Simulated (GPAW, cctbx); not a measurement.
# Sr2IrS4: deformation density and structure factors from DFT

Question: by how much does bonding change the X-ray structure factors of Sr2IrS4, and what does a routine refinement make of it?

The start was made by putting kin elements into a known structure type; the compound need not exist, or be stable, in this form. All numbers below are calculated.

### 1. Find the equilibrium geometry

The density hangs on the geometry, so cell and atoms are relaxed first, with the symmetry held. The cutoff is set higher than for the density because stress converges slowly with plane waves.

Settings: GPAW 26.7.0, PBE, 570 eV, 3×3×3 k-points, Fermi–Dirac width 0.05 eV, BFGS to 0.03 eV/Å.

```text
cell
1.0
     0.000000000   -4.588000000    0.000000000
     4.588000000    0.000000000    0.000000000
    -2.294000000    2.294000000    7.503000000
Ir Sr S
1 2 4
Direct
0.000000000 0.000000000 0.000000000
0.352800000 0.352800000 0.705600000
0.647200000 0.647200000 0.294400000
0.157700000 0.157700000 0.315400000
0.842300000 0.842300000 0.684600000
0.500000000 0.000000000 0.000000000
0.000000000 0.500000000 0.000000000
```

```console
$ OMP_NUM_THREADS=1 mpirun -n 4 gpaw python run.py > gpaw.log
```

```text
BFGS:    0      -35.862107        1.329449
BFGS:    1      -35.929444        1.026195
BFGS:    2      -36.071045        0.335653
BFGS:    3      -36.079882        0.271785
...
BFGS:   12      -36.120358        0.102549
BFGS:   13      -36.122373        0.053689
BFGS:   14      -36.123157        0.014360
cell  4.7149 4.7149 8.1871  106.73 106.73 90.00
volume 166.226 A^3, largest force 0.012 eV/A, largest stress 0.10 GPa
```

After 14 steps the volume has changed by +5.2 % and the energy by -0.261 eV; the largest stress left is 0.10 GPa. It took 3.7 min on 4 cores of Arm Neoverse V2 (shared host), peak memory 1.3 GiB.

Relaxed structure: I4/mmm (no. 139), a = 4.7149 Å, b = 4.7149 Å, c = 14.9552 Å, α = 90.00°, β = 90.00°, γ = 90.00°.

```csv
atom,mult.,x,y,z
Ir1,2,0,0,0
Sr1,4,0,0,0.3593
S1,4,0,0,0.1639
S2,4,0,1/2,0
```

### 2. Density and charge transfer

X-rays see the whole electron density, so the PAW density is rebuilt with its core regions. Subtracting spherical free atoms from the same code cancels the cores and leaves the deformation density Δρ, the part due to bonding.

Settings: PBE, 450 eV, 4×4×4 k-points, Fermi–Dirac width 0.05 eV; primitive cell of 7 atoms.

```console
$ OMP_NUM_THREADS=1 mpirun -n 4 gpaw python run.py > gpaw.log
```

```text
|iter:   1|       0s |  -37.094112 | +0.20 |       |
|iter:   2|       3s |  -37.001364 | -1.57 | -1.19 |
|iter:   3|       5s |  -36.846233 | -1.40 | -1.26 |
...
|iter:  11|      21s |  -36.537061c| -6.45 | -3.51 |
|iter:  12|      23s |  -36.537100c| -7.19 | -4.11c|
|iter:  13|      24s |  -36.537101c| -8.01c| -4.88c|
```

```text
gpts.py:43: UserWarning: Initial realspace grid (24,24,42) inconsistent with symmetries.
gpts.py:43: UserWarning: Initial realspace grid (24,24,42) inconsistent with symmetries.
gpts.py:43: UserWarning: Initial realspace grid (24,24,42) inconsistent with symmetries.
gpts.py:43: UserWarning: Initial realspace grid (24,24,42) inconsistent with symmetries.
gpts.py:70: UserWarning: Using symmetrized grid: (42,42,42).
gpts.py:70: UserWarning: Using symmetrized grid: (42,42,42).
gpts.py:70: UserWarning: Using symmetrized grid: (42,42,42).
gpts.py:70: UserWarning: Using symmetrized grid: (42,42,42).
grid (84, 84, 84)  electrons 217.000  moved by bonding 1.395 e
deformation density beyond 0.5 A of the nuclei: max 0.222, min -0.465 e/A^3
atom        x       y       z   Voronoi charge  moment
Ir1    0.0000  0.0000  0.0000      0.158       0.00
Sr2    0.3593  0.3593  0.7186      0.278       0.00
Sr3    0.6407  0.6407  0.2814      0.278       0.00
S 4    0.1639  0.1639  0.3278     -0.245       0.00
S 5    0.8361  0.8361  0.6722     -0.245       0.00
S 6    0.5000  0.0000  0.0000     -0.111       0.00
S 7    0.0000  0.5000  0.0000     -0.111       0.00
mean inner potential of superposed free atoms 16.367 V
total magnetic moment 0.000 muB
```

Deformation density in a plane through the shortest contact of the Ir atom at the origin, in 0.01 e/Å³ (clipped at ±99); x from -1.6 to 4.0 Å, y from 2.4 down to -2.4 Å:

```text
  0   2   6   2   .   .   5   5   1  -1  -2  -2  -2   0   3   6
 -1   1   3   0   .   .   2   3   1  -1  -2  -2  -2   0   2   3
 -1   0   1   2   2   2   2   1  -1  -1  -1  -1  -1  -1   0   2
  0  -1   0   3   5   5   1  -1  -1   0   2   3   1   0  -1   0
  1   0  -2  -4 -11  -8  -4  -1   1   2   4   6   2   1   0  -3
  2   4  -4  -2   .  -9  -4  -1   5   0  -2   .  -2   4   2  -5
  2   6  -9 -29   .   . -25  -2   7  -3   .   .  -6   5   4 -15
  2   4  -4  -2   .  -9  -4  -1   5   0  -2   .  -2   4   2  -5
  1   0  -2  -4 -11  -8  -4  -1   1   2   4   6   2   1   0  -3
  0  -1   0   3   5   5   1  -1  -1   0   2   3   1   0  -1   0
 -1   0   1   2   2   2   2   1  -1  -1  -1  -1  -1  -1   0   2
 -1   1   3   0   .   .   2   3   1  -1  -2  -2  -2   0   2   3
  0   2   6   2   .   .   5   5   1  -1  -2  -2  -2   0   3   6
```

Atoms in or within 0.15 Å of the plane: Ir (0.0, 0.0), S (2.4, 0.0), S (0.0, 2.4), S (0.0, -2.4) Å. Dots mark points within about 0.45 Å of a nucleus; large values next to them are atomic features.

S gains most (-0.18 e) and Sr loses most (+0.28 e), in averages over each element's sites, as electronegativity suggests. Such charges fall far short of formal ones, since overlapping free atoms already put density on their neighbours. Along the shortest contact from the Ir atom at the map's origin, Ir–S at 2.36 Å, Δρ is +0.05 e/Å³ at the midpoint and highest, +0.07, 1.35 Å from Ir (points within 0.5 Å of a nucleus left out): a modest build-up. At the midpoints of other shortest contacts it is +0.01 (Sr–S, 2.92 Å) and -0.01 (S–S, 3.33 Å) e/Å³. Point values carry grid noise of about 0.01 e/Å³. The run needed 13 iterations, 34 s.

### 3. Structure factors

The Fourier components of Δρ, added to those of the free atoms, give the static X-ray structure factors; the Mott–Bethe relation turns them into the Fourier components V of the potential that fast electrons feel.

```text
static structure factors of the conventional cell: F in electrons, V (Mott-Bethe) in volts
   h  k  l      d  |F| table  |F| free   |F| DFT   change   |V| free  |V| DFT  change %
   0  0  2  7.4776   153.718   153.698   153.758    0.059     3.404    3.358     -1.3
   1  0  1  4.4967    86.614    86.465    86.808    0.344     1.153    1.057     -8.3
   0  0  4  3.7388    42.459    42.290    42.413    0.124     0.068    0.092     34.9
   1  0  3  3.4255   202.262   202.285   201.522   -0.763     3.556    3.680      3.5
   1  1  0  3.3339   266.871   266.923   267.262    0.339     5.988    5.936     -0.9
   1  1  2  3.0450    39.863    39.689    38.827   -0.862     1.224    1.114     -9.0
   1  0  5  2.5257   184.178   184.059   184.415    0.357     3.579    3.548     -0.9
   0  0  6  2.4925   285.763   285.751   286.446    0.695     6.921    6.861     -0.9
   1  1  4  2.4883    49.493    49.699    50.109    0.410     3.104    3.069     -1.1
   2  0  0  2.3575   332.794   332.741   332.807    0.065     7.759    7.754     -0.1
   2  0  2  2.2484   126.495   126.397   126.480    0.083     2.210    2.205     -0.3
   2  1  1  2.0879    73.442    73.359    73.221   -0.138     1.036    1.045      0.8
   1  1  6  1.9963   184.710   184.532   184.518   -0.014     2.968    2.969      0.0
   2  0  4  1.9941    37.340    37.254    37.165   -0.089     0.257    0.262      1.9
```

The largest X-ray change is -0.86 e on 112, 2.2 % of |F|. For electrons V goes as (Z − F)/g², so a change of F counts against Z − F, which is small at low angle and wherever the atoms' terms cancel: |V| of 112 moves by -9.0 % (1.22 to 1.11 V) against -2.2 % in |F|. The tabulated Hartree–Fock atoms differ from the free DFT atoms by up to 0.21 e, so the choice of reference atom matters too.

### 4. Refining ordinary atoms against data with bonding

Routine crystallography fits spherical atoms. To see the bias, intensities are simulated from tabulated atoms plus the DFT change ΔF, so that bonding alone can misfit (5572 reflections of the full sphere, merged to the counts below, to 0.5 Å, 0.5 % proportional noise plus counting noise, assumed isotropic U as listed, Δρ smeared by the mean U) and refined with cctbx over different ranges.

```
                    range  data      R1  GooF  U Ir1 (true 0.0028)  U Sr1 (true 0.0038)  U S1 (true 0.005)  U S2 (true 0.005)  largest shift (Å)  Δρ max, min (e/Å³)
                 all data   458  0.0027  1.06               0.0028               0.0038             0.0050             0.0050             0.0001         0.30, -0.33
 low resolution, d > 0.84   114  0.0024  1.18               0.0028               0.0038             0.0051             0.0050             0.0001         0.22, -0.11
     high order, d < 0.75   305  0.0030  1.00               0.0028               0.0038             0.0050             0.0050             0.0001         0.27, -0.22
occupancies free, d > 0.7   183  0.0025  1.17               0.0028               0.0038             0.0049             0.0051             0.0001         0.20, -0.24
```

With all data GooF is 1.06, so at this noise the bonding hardly shows; the top residual peak lies 1.45 Å from Sr and 1.47 Å from S, between them. No U is off by more than 3 s.u. at low resolution. With Ir1 held at 1 and the scale free, the other occupancies refine to Sr1 1.000(0.001), S1 0.998(0.002) and S2 1.002(0.002), within three s.u. of full.

### 5. Answer

Bonding moves 1.40 e in the primitive cell of Sr2IrS4 and changes the structure factors of the conventional cell in the table above by at most 0.86 e (112, 2.2 %). The shortest bond, Ir–S, has Δρ = +0.05 e/Å³ at its midpoint. With all data GooF is 1.06, so at this noise the bonding hardly shows. Limits: static density, frozen cores, no spin–orbit coupling.

[Outputs are excerpts: Python notices, other lines and further rows are left out; steps that failed or that the build refused (PBEsol, TPSS) are not shown.]

[Logs are printed without paths, hosts, clocks, repeated set-up lines and the standing remarks that a program may print on its own settings, such as how far it seeks lower states.]
